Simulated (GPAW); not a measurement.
# O K ELNES/XANES of BaPbO3 (I4/mcm) from DFT

What does one-electron theory with a core hole give for the O K edge of BaPbO3 (I4/mcm)?

Method: X-ray absorption from dipole matrix elements to empty bands, plane-wave PAW LDA, without spin-orbit coupling, in GPAW 26.7.0.

## 1. Set-up

The structure is tetragonal, space group I4/mcm (No. 140). The conventional cell has a = 6.038 Å, b = 6.038 Å, c = 8.724 Å, α = 90.00°, β = 90.00°, γ = 90.00°. Nearest to Pb lie 6 O at 2.17 to 2.18 Å. Nearest to Ba lie 12 O at 2.79 to 3.34 Å. O has 2 Pb at 2.18 Å and 4 Ba at 3.02 Å nearest. Nearest to O lie 2 Pb at 2.17 Å and 4 Ba at 2.79 to 3.34 Å. Farther neighbours and most contacts between anions are not listed.

## 2. The field without a hole

The ground state comes first: it tells whether the system has a gap, which decides how the excited electron is treated.

Contents of scf.py:

```python
import numpy as np
from ase import Atoms
from ase.parallel import parprint, paropen
from gpaw import GPAW, PW, FermiDirac, Mixer, MixerDif, setup_paths
from gpaw.test import gen
setup_paths.insert(0, '.')
gen('O', name='nch1s', xcname='LDA', corehole=(1, 0, 0), write_xml=True)
from gpaw.mpi import world
world.barrier()

atoms = Atoms('Pb2Ba2O6',
    cell=[[-3.01921787, 3.01921787, 4.36185203],
     [3.01921787, -3.01921787, 4.36185203],
     [3.01921787, 3.01921787, -4.36185203]],
    scaled_positions=[[0.5, 0.5, 0],
     [0, 0, 0],
     [0.75, 0.25, 0.5],
     [0.25, 0.75, 0.5],
     [0.25, 0.25, 0],
     [0.75, 0.75, 0],
     [0.29639057, 0.79639057, 0.09278114],
     [0.79639057, 0.70360943, 0.5],
     [0.20360943, 0.29639057, 0.5],
     [0.70360943, 0.20360943, 0.90721886]],
    pbc=True)
atoms.calc = calc = GPAW(legacy_gpaw=True, mode=PW(500), xc='LDA', setups={4: 'nch1s'},
    kpts={'size': (6, 6, 6), 'gamma': True}, occupations=FermiDirac(0.05),
    charge=0, mixer=Mixer(0.1, 5, 50), maxiter=150,
    convergence={'density': 0.0001}, txt='scf.txt')
energy = atoms.get_potential_energy() + calc.get_reference_energy()
ef = calc.get_fermi_level()
out = dict(energy=energy, fermi=ef, forces=atoms.get_forces().tolist())
parprint(f'all-electron energy {energy:.4f} eV, Fermi level {ef:.4f} eV')
ev = np.array([[calc.get_eigenvalues(k, s) for k in range(len(calc.get_ibz_k_points()))] for s in range(calc.get_number_of_spins())])
out['homo'], out['lumo'], out['counts'] = ev[ev < ef].max(), ev[ev > ef].min(), sorted(set((ev < ef).sum((0, 2)).tolist()))
out['filled'] = (ev[:, 0] < ef).sum(1).tolist()
import json
with paropen('out.json', 'w') as f:
    json.dump(out, f)
```

Started as:

```sh
$ OMP_NUM_THREADS=1 mpirun -n 4 gpaw python scf.py
```

Numbers of over 12 decimals in the logs are rounded to 6 here.

Output:

```text
Input parameters:
  convergence: {density: 0.0001}
  kpts: {gamma: True,
         size: (6, 6, 6)}
  maxiter: 150
  mixer: {backend: pulay,
          beta: 0.1,
          method: separate,
          nmaxold: 5,
          weight: 50}
  mode: {ecut: 500.0,
         name: pw}
  occupations: {fixmagmom: False,
                name: fermi-dirac,
                width: 0.05}
  setups: {4: nch1s}

Initialize ...

[... PAW data sets ...]

Reference energy: -1588324.862777  # eV

Spin-paired calculation

[... convergence settings ...]
Symmetries present (total): 4
  [... symmetry matrices ...]

216 k-points: 6 x 6 x 6 Monkhorst-Pack grid + [1/12,1/12,1/12]
36 k-points in the irreducible part of the Brillouin zone
       k-points in crystal coordinates                weights
   0:     0.00000000    0.00000000    0.00000000          1/216
   1:     0.16666667   -0.16666667    0.00000000          4/216
   2:     0.16666667   -0.16666667    0.16666667          4/216
   3:     0.16666667    0.00000000    0.00000000          8/216
   4:     0.16666667    0.16666667   -0.16666667          2/216
   5:     0.33333333   -0.33333333   -0.16666667          4/216
   6:     0.33333333   -0.33333333    0.00000000          4/216
   7:     0.33333333   -0.33333333    0.16666667          4/216
   8:     0.33333333   -0.33333333    0.33333333          4/216
   9:     0.33333333   -0.16666667   -0.16666667          8/216
          ...
  35:     0.50000000    0.50000000    0.50000000          1/216

Wave functions: Plane wave expansion
  Cutoff energy: 500.000 eV
  Number of coefficients (min, max): 4004, 4072
  Pulay-stress correction: 0.000000 eV/Ang^3 (de/decut=0.000000)
  Using FFTW library
  Wavefunction extrapolation:
    Improved wavefunction reuse through dual PAW basis

Occupation numbers: Fermi-Dirac:
  width: 0.0500  # eV

Eigensolver
   Davidson(niter=2)

Densities:
  Coarse grid: 32*32*32 grid
  Fine grid: 64*64*64 grid
  Total Charge: 0.000000

Density mixing:
  Method: separate
  Backend: pulay
  Linear mixing parameter: 0.1
  old densities: 5
  Width of damping distribution: 1.1
  Damping of long wavelength oscillations: 50

[... Hamiltonian set-up ...]
Number of atoms: 10
Number of atomic orbitals: 52
Number of bands in calculation: 52
Number of valence electrons: 84
Bands to converge: occupied

... initialized

Initializing position-dependent things.

Density initialized from atomic densities
Creating initial wave functions:
  52 bands from LCAO basis set

        O

            O
        Pb
          BO

        O     OBa

        Pb   O

Atomic positions and initial magnetic moments

Positions:
   0 Pb     0.000000    0.000000    4.361852    ( 0.0000,  0.0000,  0.0000)
   1 Pb     0.000000    0.000000    0.000000    ( 0.0000,  0.0000,  0.0000)
   2 Ba     0.000000    3.019218    2.180926    ( 0.0000,  0.0000,  0.0000)
   3 Ba     3.019218    0.000000    2.180926    ( 0.0000,  0.0000,  0.0000)
   4 O      0.000000    0.000000    2.180926    ( 0.0000,  0.0000,  0.0000)
   5 O      0.000000   -0.000000    6.542778    ( 0.0000,  0.0000,  0.0000)
   6 O      1.789735   -1.229482    4.361852    ( 0.0000,  0.0000,  0.0000)
   7 O      1.229482    1.789735    4.361852    ( 0.0000,  0.0000,  0.0000)
   8 O      1.789735    1.229482    0.000000    ( 0.0000,  0.0000,  0.0000)
   9 O      1.229482    4.248700    0.000000    ( 0.0000,  0.0000,  0.0000)

Unit cell:
           periodic     x           y           z      points  spacing
  1. axis:    yes   -3.019218    3.019218    4.361852    32     0.1552
  2. axis:    yes    3.019218   -3.019218    4.361852    32     0.1552
  3. axis:    yes    3.019218    3.019218   -4.361852    32     0.1334

  Lengths:   6.103860   6.103860   6.103860
  Angles:  120.707872 120.707872  88.778241

Effective grid spacing dv^(1/3) = 0.1693

iter:   1   -71.013730
iter:   2   -67.576708   -0.34  -0.94
iter:   3   -64.779919   -0.42  -1.07
iter:   4   -65.089939   -0.67  -1.38
iter:   5   -64.597302   -1.88  -1.69
iter:   6   -64.614060   -2.75  -2.47
iter:   7   -64.596118c  -3.21  -2.35
iter:   8   -64.595223c  -3.87  -2.70
iter:   9   -64.595176c  -3.76  -3.01
iter:  10   -64.594069c  -4.40  -2.87
iter:  11   -64.593974c  -5.51  -3.31
iter:  12   -64.593965c  -6.16  -3.38
iter:  13   -64.593964c  -5.70  -3.47
iter:  14   -64.593945c  -6.43  -3.72
iter:  15   -64.593938c  -7.12  -3.91
iter:  16   -64.593934c  -6.74  -4.07c
iter:  17   -64.593934c  -7.67c -4.30c

Converged after 17 iterations.

Dipole moment: (-0.000000, -0.000000, 0.000000) |e|*Ang

Energy contributions relative to reference atoms: (reference = -1588324.862777)

Kinetic:        +61.228919
Potential:      -50.940346
External:        +0.000000
XC:             -74.275934
Entropy (-ST):   -0.003112
Local:           -0.605017
SIC:             +0.000000
--------------------------
Free energy:    -64.595490
Extrapolated:   -64.593934

Showing only first 2 kpts
 Kpt  Band  Eigenvalues  Occupancy
  0    40      6.04460    1.97651
  0    41      6.08922    1.94363
  0    42      6.16915    1.74904
  0    43     10.94330    0.00000

  1    40      6.05158    1.97304
  1    41      6.06031    1.96798
  1    42      6.58256    0.00357
  1    43     11.07481    0.00000

Fermi level: 6.26623

No gap
No difference between direct/indirect transitions

Forces in eV/Ang:
  0 Pb    0.00000    0.00000    0.00000
  1 Pb    0.00000   -0.00000   -0.00000
  2 Ba   -0.00000    0.00000    0.00000
  3 Ba    0.00000    0.00000    0.00000
  4 O    -0.00000    0.00000   -0.00000
  5 O    -0.00000    0.00000    0.00000
  6 O     0.03459    0.03458    0.00000
  7 O    -0.03458    0.03459    0.00000
  8 O     0.03458   -0.03459    0.00000
  9 O    -0.03459   -0.03458    0.00000
Scalar-relativistic atomic LDA calculation for O (Oxygen, Z=8)
Core hole in 1s state (1s occupation: 2.0)
300 radial gridpoints.
|------------------------------------------------|
|------------------------------------------------|
[... the atom generator's iteration count ...]

Energy contributions:
-------------------------
Kinetic:      +74.266897
XC:            -7.772280
Potential:   -141.018865
-------------------------
Total:        -74.524248

state      eigenvalue         ekin         rmax
-----------------------------------------------
1s^2.0 :   -18.772897    28.821965        0.130
2s^2.0 :    -0.872866     3.204810        0.874
2p^4.0 :    -0.337925     2.553337        0.813
-----------------------------------------------
(units: Bohr and Hartree)

Generating PAW setup
Kinetic energy of the core from tauc = 57.689706
Cutoffs:
rc(s)=1.300
rc(p)=1.130
rc(d)=1.170
rc(vbar)=1.300
rc(comp)=1.260
rc(nct)=1.300

Kinetic energy of the core states: 57.643930
Charge: 0.0
Core electrons: 2.0
Valence electrons: 6.0
Pseudo-core charge: 0.000776
Shape function alpha=6.299
Pseudo-electron charge 5.666261
state    eigenvalue         norm
--------------------------------
2s(2) :    -0.872866     1.079797
*s    :     0.127134
2p(4) :    -0.337925     0.876472
*p    :     0.662075
*d    :     0.000000
--------------------------------

Diagonalizing with gridspacing h=0.050

state   all-electron     PAW
-------------------------------
2s:      -0.872866    -0.873954
2p:      -0.337925    -0.341740
*d:                    0.050276
*f:                    0.077289
-------------------------------
all-electron energy -1588389.4567 eV, Fermi level 6.2662 eV
```

The job ended after 39 s (4 MPI ranks of Arm Neoverse V2, shared host; peak memory 0.29 GiB).

The mesh shows no gap, so the system is treated as a metal and the core electron is put at the Fermi level (neutral cell).

## 3. Spectrum without a core hole, O atom 5

This cheap baseline ignores the attraction of the hole: it shows the absorber's empty states as they are in the ground state. The data set with a hole of occupation 0 only carries the core orbital.

The absorber has 2 Pb at 2.18 Å (linear, site symmetry 422).

Contents of xas.py:

```python
import numpy as np
from ase import Atoms
from ase.parallel import parprint, paropen
from gpaw import GPAW, PW, FermiDirac, Mixer, MixerDif, setup_paths
from gpaw.test import gen
setup_paths.insert(0, '.')
gen('O', name='nch1s', xcname='LDA', corehole=(1, 0, 0), write_xml=True)
from gpaw.mpi import world
world.barrier()

atoms = Atoms('Pb2Ba2O6',
    cell=[[-3.01921787, 3.01921787, 4.36185203],
     [3.01921787, -3.01921787, 4.36185203],
     [3.01921787, 3.01921787, -4.36185203]],
    scaled_positions=[[0.5, 0.5, 0],
     [0, 0, 0],
     [0.75, 0.25, 0.5],
     [0.25, 0.75, 0.5],
     [0.25, 0.25, 0],
     [0.75, 0.75, 0],
     [0.29639057, 0.79639057, 0.09278114],
     [0.79639057, 0.70360943, 0.5],
     [0.20360943, 0.29639057, 0.5],
     [0.70360943, 0.20360943, 0.90721886]],
    pbc=True)
atoms.calc = calc = GPAW(legacy_gpaw=True, mode=PW(500), xc='LDA', setups={4: 'nch1s'},
    kpts={'size': (8, 8, 8), 'gamma': True}, occupations=FermiDirac(0.1),
    charge=0, mixer=Mixer(0.1, 5, 50), maxiter=150,
    convergence={'density': 0.0001}, txt='scf.txt')
energy = atoms.get_potential_energy() + calc.get_reference_energy()
ef = calc.get_fermi_level()
out = dict(energy=energy, fermi=ef, forces=atoms.get_forces().tolist())
parprint(f'all-electron energy {energy:.4f} eV, Fermi level {ef:.4f} eV')
ev = np.array([[calc.get_eigenvalues(k, s) for k in range(len(calc.get_ibz_k_points()))] for s in range(calc.get_number_of_spins())])
out['homo'], out['lumo'], out['counts'] = ev[ev < ef].max(), ev[ev > ef].min(), sorted(set((ev < ef).sum((0, 2)).tolist()))
out['filled'] = (ev[:, 0] < ef).sum(1).tolist()

from ase.units import Ha
from gpaw.xas import dipole_matrix_elements
nb = int(calc.get_number_of_electrons() / 2) + 98
top, nb = nb, nb + 8 + nb // 12
nscf = calc.fixed_density(kpts={'size': (7, 7, 7), 'gamma': True}, nbands=nb,
    convergence={'bands': top, 'eigenstates': 1e-5}, maxiter=60, txt='nscf.txt')
cell = atoms.cell.array
ops = [cell.T @ U.T @ np.linalg.inv(cell.T) for U in nscf.wfs.kd.symmetry.op_scc]
E = np.arange(-25, 34, 0.1)
fwhm = np.interp(E, [4, 25], [0.9, 3.5])
Y, X, zero, highest = 0, 0, 1e9, 1e9
for spin in range(nscf.get_number_of_spins()):
    wfs = nscf.wfs
    A = dipole_matrix_elements(wfs.setups[4])
    eps = np.zeros((wfs.kd.nibzkpts, nb))
    d = np.zeros((3, A.shape[1], wfs.kd.nibzkpts, nb), complex)
    for kpt in wfs.kpt_u:
        if kpt.s == spin and 4 in kpt.P_ani:
            eps[kpt.k] = kpt.eps_n * Ha
            d[:, :, kpt.k] = (kpt.weight * wfs.nspins / 2) ** 0.5 * np.inner(A, kpt.P_ani[4])
    world.sum(eps)
    world.sum(d)
    T = np.einsum('amkn,bmkn->abkn', d, d.conj()).real
    T = sum(np.einsum('ai,ijkn,bj->abkn', R, T, R) for R in ops) / len(ops)
    empty = eps > ef
    zero, highest = min(zero, eps[empty].min()), min(highest, eps[:, top - 1].min())
    lines = [(eps, T, empty)] if spin == 0 else lines + [(eps, T, empty)]
for eps, T, empty in lines:
    f = np.einsum('aakn->akn', T).reshape(3, -1)
    x = eps.ravel() - zero
    w = np.interp(x, E, fwhm) / 2.35482
    g = np.exp(-0.5 * ((E[:, None] - x) / w) ** 2) / (w * (2 * np.pi) ** 0.5)
    Y = Y + (f * empty.ravel()) @ g.T
    X = X + (f * ~empty.ravel()) @ g.T
out.update(E=E.round(2).tolist(), xas=Y.tolist(), xes=X.tolist(), zero=zero, valid=highest - zero, nk=len(eps), nb=nb)
for i in range(0, len(E), 10):
    parprint(f'{E[i]:7.2f}', *(f'{v:10.3e}' for v in Y[:, i]))
import json
with paropen('out.json', 'w') as f:
    json.dump(out, f)
```

Started as:

```sh
$ OMP_NUM_THREADS=1 mpirun -n 4 gpaw python xas.py
```

Output:

```text
Input parameters:
  convergence: {density: 0.0001}
  kpts: {gamma: True,
         size: (8, 8, 8)}
  maxiter: 150
  mixer: {backend: pulay,
          beta: 0.1,
          method: separate,
          nmaxold: 5,
          weight: 50}
  mode: {ecut: 500.0,
         name: pw}
  occupations: {fixmagmom: False,
                name: fermi-dirac,
                width: 0.1}
  setups: {4: nch1s}

Initialize ...

[...]
*p    :     0.662075
*d    :     0.000000
--------------------------------

Diagonalizing with gridspacing h=0.050

state   all-electron     PAW
-------------------------------
2s:      -0.872866    -0.873954
2p:      -0.337925    -0.341740
*d:                    0.050276
*f:                    0.077289
-------------------------------
all-electron energy -1588389.4570 eV, Fermi level 6.3947 eV
[...]
32.00  6.335e-05  6.335e-05  1.444e-04
  33.00  5.049e-05  5.049e-05  1.330e-04
[key lines of the parts left out:]
Converged after 17 iterations.
Dipole moment: (-0.000000, -0.000000, 0.000000) |e|*Ang
Free energy:    -64.607126
Fermi level: 6.39467
```

Wall time 3.6 min (4 MPI ranks); peak memory 0.62 GiB.

The O K spectrum, O atom 5, no core hole (energy from the lowest empty level; intensity scaled to a mean of 1 over the first 20 eV; polarised curves are means over the symmetry-equivalent atoms):

```
E (eV)  isotropic  ε ⊥ c  ε ∥ c
  -2.0       0.00   0.00   0.00
  -1.4       0.00   0.00   0.00
  -0.8       0.00   0.00   0.00
  -0.2       0.03   0.01   0.06
   0.4       0.12   0.04   0.29
   1.0       0.25   0.06   0.63
   1.6       0.41   0.07   1.10
   2.2       0.71   0.07   1.99
   2.8       1.10   0.06   3.19
   3.4       1.19   0.04   3.48
   4.0       0.89   0.03   2.60
   4.6       0.42   0.09   1.09
   5.2       0.43   0.43   0.45
   5.8       1.12   1.18   1.02
   6.4       1.60   1.70   1.39
   7.0       1.84   2.09   1.34
   7.6       2.30   2.76   1.38
   8.2       2.21   2.50   1.62
   8.8       1.80   1.60   2.19
   9.4       1.65   1.16   2.64
  10.0       1.61   1.04   2.77
  10.6       1.55   0.92   2.80
  11.2       1.36   0.79   2.51
  11.8       1.04   0.72   1.69
  12.4       0.75   0.72   0.81
  13.0       0.66   0.82   0.35
  13.6       0.72   0.96   0.25
  14.2       0.78   1.04   0.28
  14.8       0.78   1.02   0.30
  15.4       0.77   0.99   0.31
  16.0       0.78   1.01   0.31
  16.6       0.80   1.05   0.30
  17.2       0.80   1.06   0.29
  17.8       0.77   1.01   0.27
  18.4       0.70   0.92   0.26
  19.0       0.63   0.82   0.25
  19.6       0.58   0.75   0.25
  20.2       0.56   0.70   0.27
  20.8       0.54   0.66   0.30
  21.4       0.53   0.62   0.35
  22.0       0.53   0.59   0.40
  22.6       0.52   0.56   0.46
  23.2       0.53   0.54   0.51
  23.8       0.54   0.53   0.56
  24.4       0.56   0.54   0.60
  25.0       0.58   0.56   0.62
  25.6       0.62   0.60   0.65
  26.2       0.66   0.66   0.68
  26.8       0.73   0.73   0.74
  27.4       0.83   0.84   0.82
  28.0       0.95   0.96   0.93
  28.6       1.08   1.07   1.08
  29.2       1.18   1.15   1.26
  29.8       1.24   1.15   1.43
  30.4       1.25   1.08   1.58
  31.0       1.21   0.97   1.69
  31.6       1.13   0.83   1.73
```

Main maxima below 24 eV (height): 3.2 eV (1.23), 7.8 eV (2.35) and 17.0 eV (0.81). A K edge sees empty p states on the absorber.

The same matrix elements for filled bands give the O K emission of O atom 5 (ground-state approximation; energy from the lowest empty level, largest value 1):

```csv
E (eV),emission
-24.00,0.00
-23.25,0.00
-22.50,0.00
-21.75,0.00
-21.00,0.00
-20.25,0.00
-19.50,0.00
-18.75,0.00
-18.00,0.00
-17.25,0.00
-16.50,0.00
-15.75,0.00
-15.00,0.01
-14.25,0.00
-13.50,0.00
-12.75,0.00
-12.00,0.00
-11.25,0.00
-10.50,0.01
-9.75,0.00
-9.00,0.01
-8.25,0.02
-7.50,0.03
-6.75,0.03
-6.00,0.02
-5.25,0.01
-4.50,0.06
-3.75,0.13
-3.00,0.13
-2.25,0.31
-1.50,0.70
-0.75,0.93
0.00,0.18
0.75,0.00
1.50,0.00
2.25,0.00
3.00,0.00
```

Emission maxima: -1.0 eV (1.00).

(Continued in part 2 of 4.)

[Banner, clock and machine lines of the logs are left out without a mark of their own.]

[Logs are printed without paths, hosts, clocks, repeated set-up lines and the standing remarks that a program may print on its own settings, such as how far it seeks lower states.]

[Hosts, paths, dates, database ids (printed as entryN), source tags and the programs' standing remarks are cut or masked in the printed files.]

[Lists of maxima count a maximum above −3 eV only where it reaches 4 % of the highest in the window and stands out from its surroundings by 2 % of it (1.5 % where it reaches 55 %); shoulders and weaker maxima are passed over, and of the rest the first, up to two pre-edge ones and the few strongest are named.]
